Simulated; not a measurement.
# Lattice dynamics of SrHfO3 (model cell, started as cubic perovskite with Hf in the octahedra)

Wanted: phonon frequencies of SrHfO3 (model cell, started as cubic perovskite with Hf in the octahedra) and what follows from them.

Main program and level: unnamed code; DFT PBEsol, scalar-relativistic, plane waves, PAW; PAW set soft_1.

The structure was built from a prototype and need not be the compound's stable phase.

## (1) Starting point

The structure is cubic, space group Pm-3m (No. 221). The conventional cell has a = 4.136 Å, b = 4.136 Å, c = 4.136 Å, α = 90.00°, β = 90.00°, γ = 90.00°. Nearest to Sr lie 12 O at 2.92 Å. Nearest to Hf lie 6 O at 2.07 Å. Nearest to O lie 2 Hf at 2.07 Å and 4 Sr at 2.92 Å. Farther neighbours and most contacts between anions are not listed.

## (2) Relaxation

The cell and atoms are relaxed, since residual forces and stress would shift the frequencies.

input.yaml

```yaml
crystal:
  lattice:
    - [4.1356, 0.0, 0.0]
    - [0.0, 4.1356, 0.0]
    - [0.0, 0.0, 4.1356]
  atoms:
    - { symbol: Sr, position: [0.0, 0.0, 0.0] }
    - { symbol: Hf, position: [0.5, 0.5, 0.5] }
    - { symbol: O, position: [0.5, 0.5, 0.0] }
    - { symbol: O, position: [0.5, 0.0, 0.5] }
    - { symbol: O, position: [0.0, 0.5, 0.5] }
kpoints:
  mp_grid: { grid: [6, 6, 6] }
hamiltonian:
  xc: pbesol
  pseudopotentials: { kind: paw, paw: { folder: soft_1 }, xc_functional: pbe }
scf:
  occupations: { method: gaussian, width: 0.02 }
output:
  forces: true
  stress: true
  eigenvalues: true
  write_density: true
  write_potential: true
  elf: true
  volumetric_format: npy
relax:
  adjacent_minimum: "off"
  f_tol: 0.005
  max_steps: 80
  cell: { stress_tol: 0.05 }
```

Started as:

```bash
$ dft run input.yaml --threads 4 --pin off --max-ram 16384MiB --backend cpu --events-out ev --progress --plain --runs-dir out
```

Numbers of over 12 decimals in the logs are rounded to 6 here.

What it wrote:

```text
Engine: dft, aarch64-unknown-linux-gnu
Pseudopotentials: kind: paw
Pseudopotential: Sr, paw, valence charge 10, recommended cutoff 420 eV (normal), soft_1/Sr.paw
Pseudopotential: Hf, paw, valence charge 26, recommended cutoff 420 eV (normal), soft_1/Hf.paw
Pseudopotential: O, paw, valence charge 6, recommended cutoff 420 eV (normal), soft_1/O.paw
Functional definition: PBEsol
  exchange = pbesol_x
  correlation = pbesol_c
Crystal: 5 atoms, lattice volume = 70.732 Å³
Basis set: ecut = 420 eV, 1357 PW (Γ), exchange–correlation on 60×60×60 points (8 copies of the dense FFT grid, shifted against one another)
Bands: 33, of which v1, the nominal top of the filled ones, is band 27 counted from 1 (26 counted from 0)
Symmetry: 48 space group operations
Space group: Pm-3m (ITA 221), of the structure as read, at distance tolerance 4.1e-5 Å
k-points: 20 of 216
Non-local potential: Sr, projectors of the file, l = 0: 3, l = 1: 2, l = 2: 2
Non-local potential: Hf, projectors of the file, l = 0: 3, l = 1: 2, l = 2: 2, l = 3: 3
Non-local potential: O, projectors of the file, l = 0: 2, l = 1: 2, l = 2: 1
PAW form: soft (Blöchl's): semilocal exchange-correlation on the pseudo side does not see the compensation charge
PAW frozen core: Sr, regenerated for the run's functional, and the local potential with it (the file was generated under x = pbe(κ = 0.804, μ = 0.219515), c = pbe(β = 0.066725))
PAW frozen core: Hf, regenerated for the run's functional, and the local potential with it (the file was generated under x = pbe(κ = 0.804, μ = 0.219515), c = pbe(β = 0.066725))
PAW frozen core: O, regenerated for the run's functional, and the local potential with it (the file was generated under x = pbe(κ = 0.804, μ = 0.219515), c = pbe(β = 0.066725))
PAW one-centre angular grid: Sr, 110 points (default); XC on 64 Gauss nodes
PAW one-centre angular grid: Hf, 590 points (default); XC on 64 Gauss nodes
PAW one-centre angular grid: O, 110 points (default); XC on 64 Gauss nodes
Initial density: superposition of atomic densities (chi_scale 0.1, normalization cell, long waves kept (reshape's long-wave potential 0.00 eV rms))
Initial wavefunctions: pseudopotential atomic-orbital guess
Functional: x = pbesol(κ = 0.804, μ = 0.123457), c = pbesol(β = 0.046)
SCF iter   1: F=—  HF=-20784.021241 eV  |F-HF|=—  |Δ(HF+E_count)|=         —  Δρ=9.21e-2  dr2=4.88e0  ethr=3.10e-3  ⟨swp⟩=8.7  Hψ=3103  notcnv=0
preconditioner: auto → Resta (q_TF=auto, 2.608 Å⁻¹)  ε∞=4.7  [insulator: Δε(μ)=2.133 eV  Ē_g=15.319 eV  σ=0.020 eV  W_gap=1.00  n_scr=18 (ndim 8)  ℏωp=29.3 eV  f_vac=0.000  D(μ)=0.00/eV (n_scr^D=0)  ε∞_Penn≈4.7]
SCF iter   2: F=—  HF=-20782.937414 eV  |F-HF|=—  |Δ(HF+E_count)|=    1.08e0  Δρ=3.35e-2  dr2=7.01e-1  ethr=3.10e-3  ⟨swp⟩=3.0  Hψ=1504  notcnv=0  defer=35
SCF iter   3: F=—  HF=-20782.779428 eV  |F-HF|=—  |Δ(HF+E_count)|=   1.58e-1  Δρ=1.86e-2  dr2=2.09e-1  ethr=1.30e-3  ⟨swp⟩=2.0  Hψ=1034  notcnv=0  defer=35
SCF iter   4: F=—  HF=-20782.756365 eV  |F-HF|=—  |Δ(HF+E_count)|=   2.31e-2  Δρ=6.05e-3  dr2=1.38e-2  ethr=3.87e-4  ⟨swp⟩=2.8  Hψ=1283  notcnv=0  defer=35
SCF iter   5: F=—  HF=-20782.762980 eV  |F-HF|=—  |Δ(HF+E_count)|=   6.61e-3  Δρ=2.37e-3  dr2=3.42e-3  ethr=2.55e-5  ⟨swp⟩=2.1  Hψ=1118  notcnv=0  defer=36
SCF iter   6: F=—  HF=-20782.763468 eV  |F-HF|=—  |Δ(HF+E_count)|=   4.87e-4  Δρ=3.88e-4  dr2=1.07e-4  ethr=6.34e-6  ⟨swp⟩=2.0  Hψ=1248  notcnv=0  defer=36
SCF iter   7: F=—  HF=-20782.763637 eV  |F-HF|=—  |Δ(HF+E_count)|=   1.69e-4  Δρ=1.60e-4  dr2=1.97e-5  ethr=1.99e-7  ⟨swp⟩=2.0  Hψ=1164  notcnv=0  defer=36
SCF iter   8: F=—  HF=-20782.763684 eV  |F-HF|=—  |Δ(HF+E_count)|=   4.76e-5  Δρ=5.42e-5  dr2=2.56e-6  ethr=3.64e-8  ⟨swp⟩=2.0  Hψ=1143  notcnv=0  defer=36
SCF iter   9: F=—  HF=-20782.763685 eV  |F-HF|=—  |Δ(HF+E_count)|=   4.03e-7  Δρ=1.28e-5  dr2=1.66e-7  ethr=4.74e-9  ⟨swp⟩=2.5  Hψ=1117  notcnv=0  defer=36
SCF iter  10: F=-20782.763685 eV  HF=-20782.763685 eV  |F-HF|=2.15e-10  |Δ(HF+E_count)|=   4.27e-9  Δρ=1.67e-6  dr2=1.53e-9  ethr=1.85e-10  ⟨swp⟩=16.9  Hψ=5407  notcnv=0
SCF 1 converged in 10 iterations: F = -20782.763685 eV  dr2 = 1.53e-9
  greatest PAW one-centre occupation: 0.999 electrons in one spin orbital (limit 2), on the Hf atom at site 1 (counted from 0), in its partial waves of l = 0
relax step   1: F+E_penalty+E_count = -20782.76368456 eV  Δ(F+E_penalty+E_count) = +0.000e0 eV  max|allowed force component| = 7.284e-29 eV/Å  Δτ_max = 0.0000 Å  P = -3.486 GPa  Ω = 70.732 Å³  (10 SCF iters, dr2 threshold 1.00e-7 eV, accepted)
Crystal: 5 atoms, lattice volume = 68.700 Å³
Initial density: handed on by an earlier stage of this run
Initial wavefunctions: those handed on with the density
iter 1 solved again at ethr=1.05e-5 eV; its pass at ethr=3.10e-3 eV (dr2=5.68e-3 eV) is discarded
SCF iter   1: F=—  HF=-20782.784014 eV  |F-HF|=—  |Δ(HF+E_count)|=         —  Δρ=3.00e-3  dr2=6.12e-3  ethr=1.05e-5  ⟨swp⟩=1.9  Hψ=3365  notcnv=0
preconditioner: auto → Resta (q_TF=auto, 2.621 Å⁻¹)  ε∞=4.4  [insulator: Δε(μ)=3.709 eV  Ē_g=17.075 eV  σ=0.020 eV  W_gap=1.00  n_scr=18 (ndim 8)  ℏωp=31.7 eV  f_vac=0.012  D(μ)=0.00/eV (n_scr^D=0)  ε∞_Penn≈4.4]
SCF iter   2: F=—  HF=-20782.782458 eV  |F-HF|=—  |Δ(HF+E_count)|=   1.56e-3  Δρ=1.33e-3  dr2=1.53e-3  ethr=1.05e-5  ⟨swp⟩=3.1  Hψ=1273  notcnv=0
SCF iter   3: F=—  HF=-20782.781954 eV  |F-HF|=—  |Δ(HF+E_count)|=   5.04e-4  Δρ=5.86e-4  dr2=2.43e-4  ethr=2.84e-6  ⟨swp⟩=2.0  Hψ=990  notcnv=0
SCF iter   4: F=—  HF=-20782.781857 eV  |F-HF|=—  |Δ(HF+E_count)|=   9.71e-5  Δρ=1.66e-4  dr2=1.87e-5  ethr=4.51e-7  ⟨swp⟩=2.1  Hψ=1205  notcnv=0
SCF iter   5: F=—  HF=-20782.781871 eV  |F-HF|=—  |Δ(HF+E_count)|=   1.44e-5  Δρ=9.81e-5  dr2=4.51e-6  ethr=3.47e-8  ⟨swp⟩=2.0  Hψ=1083  notcnv=0
SCF iter   6: F=—  HF=-20782.781869 eV  |F-HF|=—  |Δ(HF+E_count)|=   2.01e-6  Δρ=1.88e-5  dr2=1.65e-7  ethr=9.26e-10  ⟨swp⟩=10.0  Hψ=5895  notcnv=0
SCF iter   7: F=-20782.781869 eV  HF=-20782.781869 eV  |F-HF|=2.63e-8  |Δ(HF+E_count)|=   2.37e-7  Δρ=5.87e-6  dr2=2.61e-8  ethr=3.06e-10  ⟨swp⟩=9.9  Hψ=4963  notcnv=0
SCF 2 converged in 7 iterations: F = -20782.781869 eV  dr2 = 2.61e-8
  Residual-converged pass: ⟨swp⟩=1.1  Hψ=741  notcnv=0  max |occ|·‖R‖ = 7.0e-9 eV (tolerance 1.0e-8 eV)  dr2=2.61e-8  dr2_onsite=3.47e-8  max |Δocc| = 0.0e0
relax step   2: F+E_penalty+E_count = -20782.78186949 eV  Δ(F+E_penalty+E_count) = -1.818e-2 eV  max|allowed force component| = 5.753e-29 eV/Å  Δτ_max = 0.0000 Å  P = +1.469 GPa  Ω = 68.700 Å³  energy of the carried Pulay correction = +4.623e-3 eV  (7 SCF iters, dr2 threshold 5.00e-7 eV, accepted)
Crystal: 5 atoms, lattice volume = 69.290 Å³
iter 1 solved again at ethr=1.55e-6 eV; its pass at ethr=3.10e-3 eV (dr2=8.38e-4 eV) is discarded
SCF iter   1: F=—  HF=-20782.783283 eV  |F-HF|=—  |Δ(HF+E_count)|=         —  Δρ=9.02e-4  dr2=5.52e-4  ethr=1.55e-6  ⟨swp⟩=2.0  Hψ=3333  notcnv=0
preconditioner: auto → Resta (q_TF=auto, 2.617 Å⁻¹)  ε∞=4.4  [insulator: Δε(μ)=3.730 eV  Ē_g=16.996 eV  σ=0.020 eV  W_gap=1.00  n_scr=18 (ndim 8)  ℏωp=31.5 eV  f_vac=0.015  D(μ)=0.00/eV (n_scr^D=0)  ε∞_Penn≈4.4]
SCF iter   2: F=—  HF=-20782.783145 eV  |F-HF|=—  |Δ(HF+E_count)|=   1.38e-4  Δρ=3.95e-4  dr2=1.39e-4  ethr=1.02e-6  ⟨swp⟩=3.0  Hψ=1217  notcnv=0
SCF iter   3: F=—  HF=-20782.783123 eV  |F-HF|=—  |Δ(HF+E_count)|=   2.14e-5  Δρ=1.74e-4  dr2=2.20e-5  ethr=2.57e-7  ⟨swp⟩=2.0  Hψ=1007  notcnv=0
SCF iter   4: F=—  HF=-20782.783113 eV  |F-HF|=—  |Δ(HF+E_count)|=   1.05e-5  Δρ=5.02e-5  dr2=1.62e-6  ethr=4.07e-8  ⟨swp⟩=2.0  Hψ=1200  notcnv=0
SCF iter   5: F=—  HF=-20782.783114 eV  |F-HF|=—  |Δ(HF+E_count)|=   1.31e-6  Δρ=2.84e-5  dr2=3.99e-7  ethr=9.26e-10  ⟨swp⟩=12.9  Hψ=6365  notcnv=0
SCF iter   6: F=-20782.783114 eV  HF=-20782.783114 eV  |F-HF|=1.48e-8  |Δ(HF+E_count)|=   2.25e-7  Δρ=5.52e-6  dr2=1.60e-8  ethr=7.38e-10  ⟨swp⟩=10.9  Hψ=5801  notcnv=0
SCF 3 converged in 6 iterations: F = -20782.783114 eV  dr2 = 1.60e-8
  Residual-converged pass: ⟨swp⟩=1.1  Hψ=741  notcnv=0  max |occ|·‖R‖ = 7.1e-9 eV (tolerance 1.0e-8 eV)  dr2=1.60e-8  dr2_onsite=4.76e-8  max |Δocc| = 0.0e0
relax step   3: F+E_penalty+E_count = -20782.78311406 eV  Δ(F+E_penalty+E_count) = -1.245e-3 eV  max|allowed force component| = 1.325e-29 eV/Å  Δτ_max = 0.0000 Å  P = -0.046 GPa  Ω = 69.290 Å³  energy of the carried Pulay correction = +3.266e-3 eV  (6 SCF iters, dr2 threshold 5.00e-7 eV, accepted)
[...]
relax step   4: F+E_penalty+E_count = -20782.78009726 eV  Δ(F+E_penalty+E_count) = +3.017e-3 eV  max|allowed force component| = 1.683e-29 eV/Å  Δτ_max = 0.0000 Å  P = -0.131 GPa  Ω = 69.290 Å³  stress off target by 1.31e-1 GPa  SCF on the basis re-selected at this cell (its energy is not comparable with the rows above)  (7 SCF iters)
[...]
relax step   5: F+E_penalty+E_count = -20782.78023512 eV  Δ(F+E_penalty+E_count) = -1.379e-4 eV  max|allowed force component| = 4.586e-29 eV/Å  Δτ_max = 0.0000 Å  P = -0.003 GPa  Ω = 69.239 Å³  energy of the carried Pulay correction = +1.164e-4 eV  (4 SCF iters, dr2 threshold 4.29e-8 eV, accepted)
iter 1 solved again at ethr=4.53e-6 eV; its pass at ethr=3.10e-3 eV (dr2=2.45e-3 eV) is discarded
SCF iter   1: F=—  HF=-20782.780208 eV  |F-HF|=—  |Δ(HF+E_count)|=         —  Δρ=9.94e-6  dr2=2.30e-8  ethr=4.53e-6  ⟨swp⟩=3.1  Hψ=4767  notcnv=0
eigensolver tolerance schedule: the retry pair's looser diagonalisation over-reported the residual by 106583.80 of it (diagonalisation noise at an unbounded share of the residual, at the tolerance the schedule requests for it); recorded, not acted on — ethr = c·dr2/N_el stays at c = 1.0e-1
preconditioner: auto → Resta (q_TF=auto, 2.618 Å⁻¹)  ε∞=4.4  [insulator: Δε(μ)=3.724 eV  Ē_g=17.011 eV  σ=0.020 eV  W_gap=1.00  n_scr=18 (ndim 8)  ℏωp=31.6 eV  f_vac=0.014  D(μ)=0.00/eV (n_scr^D=0)  ε∞_Penn≈4.4]
SCF iter   2: F=—  HF=-20782.780235 eV  |F-HF|=—  |Δ(HF+E_count)|=   2.70e-5  Δρ=3.82e-6  dr2=5.69e-9  ethr=4.25e-11  ⟨swp⟩=4.4  Hψ=2255  notcnv=0
SCF iter   3: F=—  HF=-20782.780235 eV  |F-HF|=—  |Δ(HF+E_count)|=  7.28e-12  Δρ=2.49e-6  dr2=2.74e-9  ethr=1.05e-11  ⟨swp⟩=2.0  Hψ=1160  notcnv=0
SCF iter   4: F=—  HF=-20782.780235 eV  |F-HF|=—  |Δ(HF+E_count)|=   1.26e-9  Δρ=9.42e-7  dr2=4.86e-10  ethr=5.08e-12  ⟨swp⟩=2.7  Hψ=1119  notcnv=0
SCF iter   5: F=-20782.780235 eV  HF=-20782.780235 eV  |F-HF|=1.46e-11  |Δ(HF+E_count)|=  2.29e-10  Δρ=3.60e-7  dr2=3.87e-11  ethr=1.00e-12  ⟨swp⟩=6.0  Hψ=3887  notcnv=0
SCF 6 converged in 5 iterations: F = -20782.780235 eV  dr2 = 3.87e-11
relax step   6: F+E_penalty+E_count = -20782.78023512 eV  Δ(F+E_penalty+E_count) = -2.925e-9 eV  max|allowed force component| = 4.754e-29 eV/Å  Δτ_max = 0.0000 Å  P = -0.004 GPa  Ω = 69.239 Å³  stress off target by 4.23e-3 GPa  SCF on the basis re-selected at this cell (its energy is not comparable with the rows above)  (5 SCF iters)
basis re-selected at this cell: Δ(F+E_penalty+E_count) = -2.925e-9 eV, ΔP = -0.001 GPa vs the last step (what re-selecting the basis moved, of the pressure what is left beyond the Pulay correction that the steps carried, after the strain that the cell walked since its last selection, with what the two solves' SCF thresholds leave and, on support functions, any second-order correction that the steps lacked; it is no m [...]
SCF converged after 5 iterations
Free energy (F): -20782.780235 eV
Harris-Foulkes:  -20782.780235 eV  (|F-HF|=1.46e-11)
Internal energy: -20782.780235 eV  (E = F + TS)
E sigma→0 (E₀):  -20782.780235 eV
Fermi energy:    12.206860 eV
--- Per-component energies (eV) ---
  E_band       = -152.112818
  E_kinetic    = 1145.108794
  E_local      = -9516.771286  (includes V_loc(G=0)·N_el)
  E_nonlocal   = 464.289997
  E_hartree    = 4341.767360
  E_xc         = -651.960258
  E_vxc        = -684.171651  (∫ρ·V_xc dr)
  E_paw        = -10692.054907  (= ΣΔE_a)
  E_vpaw       = -244.105751  (= ΣTr[D̂ρ^β])
  E_aug_tail   = 0.002306  (compensation charges beyond the density's cutoff)
  E_ewald      = -5874.653509
  E_core_change = 1.491268  (= ΣΔE_core)
  E_smearing   = -0.000000  (= −TS)
  E_closure    = -0.000000  (closes the sum)
  Σ components = -20782.780235   (vs F -20782.780235, Δ=0.00e0)
--- Forces (eV/Å), atoms counted from 1 ---
  atom   1  Sr    -0.00000000    -0.00000000     0.00000000
  atom   2  Hf     0.00000000     0.00000000    -0.00000000
  atom   3  O      0.00000000    -0.00000000     0.00000000
  atom   4  O     -0.00000000     0.00000000    -0.00000000
  atom   5  O      0.00000000     0.00000000    -0.00000000
  max |Σ_I F_I| component: 9.94e-29 eV/Å
--- Stress (GPa, compression-positive) ---
       -0.004231       0.000000       0.000000
        0.000000      -0.004231       0.000000
        0.000000       0.000000      -0.004231
  P = ⅓ Tr σ = -0.0042 GPa (-0.042 kbar)
--- Band table (eV; the first three rows and the last of 20) ---
  k-point 0: bands = [... 23 lower, 9.3642, 10.1689, 10.1689, 10.1689, 14.0687, 14.0687, 14.0687, 14.9097, ... 2 higher]
  k-point 1: bands = [... 23 lower, 9.1741, 9.3469, 10.0849, 10.0849, 14.1875, 14.7284, 14.7284, 15.4834, ... 2 higher]
  k-point 2: bands = [... 23 lower, 8.5917, 8.8405, 9.9942, 9.9942, 14.4692, 16.0912, 16.0912, 16.3664, ... 2 higher]
  k-point 19: bands = [... 23 lower, 6.8128, 10.3451, 10.3451, 10.3451, 16.5495, 16.5495, 16.5495, 18.6043, ... 2 higher]
--- Relaxed structure (4 steps of the walk, 4 accepted, 2 SCFs on fresh bases) ---
  F+E_penalty+E_count = -20782.78023512 eV   max|allowed force component| = 4.754e-29 eV/Å   (the final SCF, on the basis selected at the relaxed cell)
  cell:  # Å, volume = 69.2386 Å³
    - [4.106289, 0, 0]
    - [0, 4.106289, 0]
    - [0, 0, 4.106289]
  atoms:
    - { symbol: Sr, position: [0, 0, 0] }
    - { symbol: Hf, position: [0.500000, 0.500000, 0.500000] }
    - { symbol: O, position: [0.500000, 0.500000, 0] }
    - { symbol: O, position: [0.500000, 0, 0.500000] }
    - { symbol: O, position: [0, 0.500000, 0.500000] }
```

Elapsed: 7.2 s, on 4 threads of Arm Neoverse V1, shared host; peak memory 0.41 GiB; 26 s of CPU time.

Step by step:

```tsv
step	energy less that of the first step (eV)	largest force component (eV/Å)	pressure (GPa)	volume (Å³)
1	0.0000	0.0000	-3.49	70.73
2	-0.0182	0.0000	1.47	68.70
3	-0.0194	0.0000	-0.05	69.29
4*	-0.0164	0.0000	-0.13	69.29
5	-0.0165	0.0000	0.00	69.24
6*	-0.0165	0.0000	0.00	69.24
```

Relaxation steps marked * repeat the geometry before them on a plane-wave basis chosen anew for their cell, so energy and pressure can jump there.

The run keeps the 48 symmetry operations that it works with, so distortions that break them were not tested.

```tsv
conventional cell, symmetrised	before	after	change
a (Å)	4.136	4.106	-0.7 %
b (Å)	4.136	4.106	-0.7 %
c (Å)	4.136	4.106	-0.7 %
volume (Å³/atom)	14.15	13.85	-2.1 %
```

The relaxed structure:

```xyz
5
Lattice="4.1063 0.0000 0.0000 0.0000 4.1063 0.0000 0.0000 0.0000 4.1063" Properties=species:S:1:pos:R:3 pbc="T T T"
Sr    0.0000    0.0000    0.0000
Hf    2.0531    2.0531    2.0531
O     2.0531    2.0531    0.0000
O     2.0531    0.0000    2.0531
O     0.0000    2.0531    2.0531
```

This step gave:

```yaml
pressure: -0.004231 GPa
gap_on_the_k_mesh: 3.724 eV
volume_per_atom: 13.85 Å³
direct_gap_on_mesh: 3.900 eV
```

Valence density in the ac plane at fractional y = 0.500, with atoms of Hf and O within 0.2 Å of it. It is the smooth field of the valence electrons, not physical close to the nuclei.

Values in e/Å³, 14 rows by 14 columns, each cell a mean:
```
 0  0  0  0  1  2  5  6  4  1  0  0  0  0
 0  0  0  0  0  1  2  3  2  1  0  0  0  0
 0  0  0  0  0  0  1  1  1  0  0  0  0  0
 0  0  0  0  0  0  1  1  1  0  0  0  0  0
 2  1  1  0  1  1  5  6  3  1  0  0  1  1
 5  3  1  1  1  5 17 23 12  3  1  1  2  4
 8  5  2  1  2  9 36 49 23  6  1  1  3  6
 6  4  1  1  1  7 27 36 17  5  1  1  2  5
 2  2  1  0  1  2  7  9  5  1  0  0  1  2
 1  1  0  0  0  1  1  2  1  1  0  0  0  1
 0  0  0  0  0  0  1  1  1  0  0  0  0  0
 0  0  0  0  0  1  1  2  1  1  0  0  0  0
 0  0  0  0  1  2  4  5  3  1  0  0  0  0
 0  0  0  0  1  2  6  8  5  2  0  0  0  0
```
Columns run along a (4.1 Å), rows up along c (4.1 Å). Atoms in or near the plane, at fractional coordinates: Hf at (0.50, 0.50), O at (0.50, 0.00), O at (0.00, 0.50).

ELF in the ac plane at fractional y = 0.500, with atoms of Hf and O within 0.2 Å of it. It is the smooth field of the valence electrons, not physical close to the nuclei.

Ten even steps from '_' (0.02) to '@' (0.85), each cell a mean:
```
____..==%%@@##**%%@@##--____
______::**%%@@@@@@%%++..____
--::..__::==++++==--..__..--
##**--..__..::--::..__..++##
@@@@##::::++%%%%##==..--%%@@
##@@%%----%%@@@@@@##::==@@%%
==##%%--++@@@@@@@@%%--++@@**
**%%%%--==%%@@@@@@%%::++@@##
@@@@##::::**%%@@%%++..==%%@@
%%%%++..__::==++--::__::**%%
++--..__..::------::..__::==
....__..++##%%%%%%##--..__..
____..--%%@@%%##@@@@**::____
____..++%%@@**==##@@##--____
```
Columns run along a (4.1 Å), rows up along c (4.1 Å). Atoms in or near the plane, at fractional coordinates: Hf at (0.50, 0.50), O at (0.50, 0.00), O at (0.00, 0.50).

Electrostatic potential energy in the ac plane at fractional y = 0.500, with atoms of Hf and O within 0.2 Å of it. With pseudopotentials it is smooth inside the atoms' cores, unlike the true potential.

Ten even steps from '_' (-29 eV) to '@' (15 eV), each cell a mean:
```
@@@@@@@@@@==____..**@@@@@@@@
@@@@@@@@@@##--::++%%@@@@@@@@
@@@@@@@@@@%%####%%%%@@@@@@@@
@@@@@@@@%%##++++**##%%@@@@@@
++##@@%%**--::..::==##%%%%**
__::####==::::--..::**%%++..
____++##--..==++--..++##::__
__..++##==..--==::::++##--__
--++%%%%++--....::--##%%##==
%%@@@@@@##++==--==**%%@@@@@@
@@@@@@@@@@%%######%%@@@@@@@@
@@@@@@@@@@%%++++##@@@@@@@@@@
@@@@@@@@@@++..__::##@@@@@@@@
@@@@@@@@%%--______++@@@@@@@@
```
Columns run along a (4.1 Å; values clipped at the 3rd and 97th percentile), rows up along c (4.1 Å). Atoms in or near the plane, at fractional coordinates: Hf at (0.50, 0.50), O at (0.50, 0.00), O at (0.00, 0.50).

In this step the volume went from 14.15 to 13.85 Å³/atom.

## (3) Tight relaxation

Phonons need a cell at rest on their own settings, so the relaxation is repeated with tight tolerances on forces and stress on the k mesh and occupations of the first response run.

input.yaml

```yaml
crystal:
  lattice:
    - [4.1062890954, 0.0, 0.0]
    - [0.0, 4.1062890954, 0.0]
    - [0.0, 0.0, 4.1062890954]
  atoms:
    - { symbol: Sr, position: [0.0, 0.0, 0.0] }
    - { symbol: Hf, position: [0.5, 0.5, 0.5] }
    - { symbol: O, position: [0.5, 0.5, 0.0] }
    - { symbol: O, position: [0.5, 0.0, 0.5] }
    - { symbol: O, position: [0.0, 0.5, 0.5] }
kpoints:
  mp_grid: { grid: [8, 8, 8] }
hamiltonian:
  xc: pbesol
  pseudopotentials: { kind: paw, paw: { folder: soft_1 }, xc_functional: pbe }
scf:
  occupations: { method: fixed }
output:
  forces: true
  stress: true
  eigenvalues: true
relax:
  adjacent_minimum: "off"
  f_tol: 0.001
  max_steps: 60
  cell: { stress_tol: 0.01 }
```

What it wrote:

```text
[...]
Crystal: 5 atoms, lattice volume = 69.239 Å³
Basis set: ecut = 420 eV, 1357 PW (Γ), exchange–correlation on 60×60×60 points (8 copies of the dense FFT grid, shifted against one another)
Bands: 33, of which v1, the nominal top of the filled ones, is band 27 counted from 1 (26 counted from 0)
Symmetry: 48 space group operations
[...]
k-points: 35 of 512
[...]
--- Relaxed structure (1 steps of the walk, 1 accepted, 1 SCFs on fresh bases) ---
[...]
cell:  # Å, volume = 69.2386 Å³
    - [4.1062890954, 0.0, 0.0]
    - [0.0, 4.1062890954, 0.0]
    - [0.0, 0.0, 4.1062890954]
  atoms:
    - { symbol: Sr, position: [0.0, 0.0, 0.0] }
    - { symbol: Hf, position: [0.5, 0.5, 0.5] }
    - { symbol: O, position: [0.5, 0.5, 0.0] }
    - { symbol: O, position: [0.5, 0.0, 0.5] }
    - { symbol: O, position: [0.0, 0.5, 0.5] }
[key lines of the parts left out:]
SCF converged after 8 iterations
Free energy (F): -20782.780490 eV
Fermi energy:    10.344956 eV
P = ⅓ Tr σ = -0.0063 GPa (-0.063 kbar)
```

It took 3.8 s on 4 threads; peak memory 0.42 GiB.

Little changed from the start: no atom moved by 0.005 Å and no cell edge by 0.1 %.

Numbers from this step:

- pressure: -0.006327 GPa

The forces vanish by symmetry and the pressure is -0.006 GPa, within the tolerances set. The cell now holds 13.85 Å³/atom.

(Continued in part 2 of 2.)

[Logs are printed without paths, hosts, clocks, repeated set-up lines and the standing remarks that a program may print on its own settings, such as how far it seeks lower states.]

[Hosts, paths, dates, database ids (printed as entryN), source tags and the programs' standing remarks are cut or masked in the printed files.]
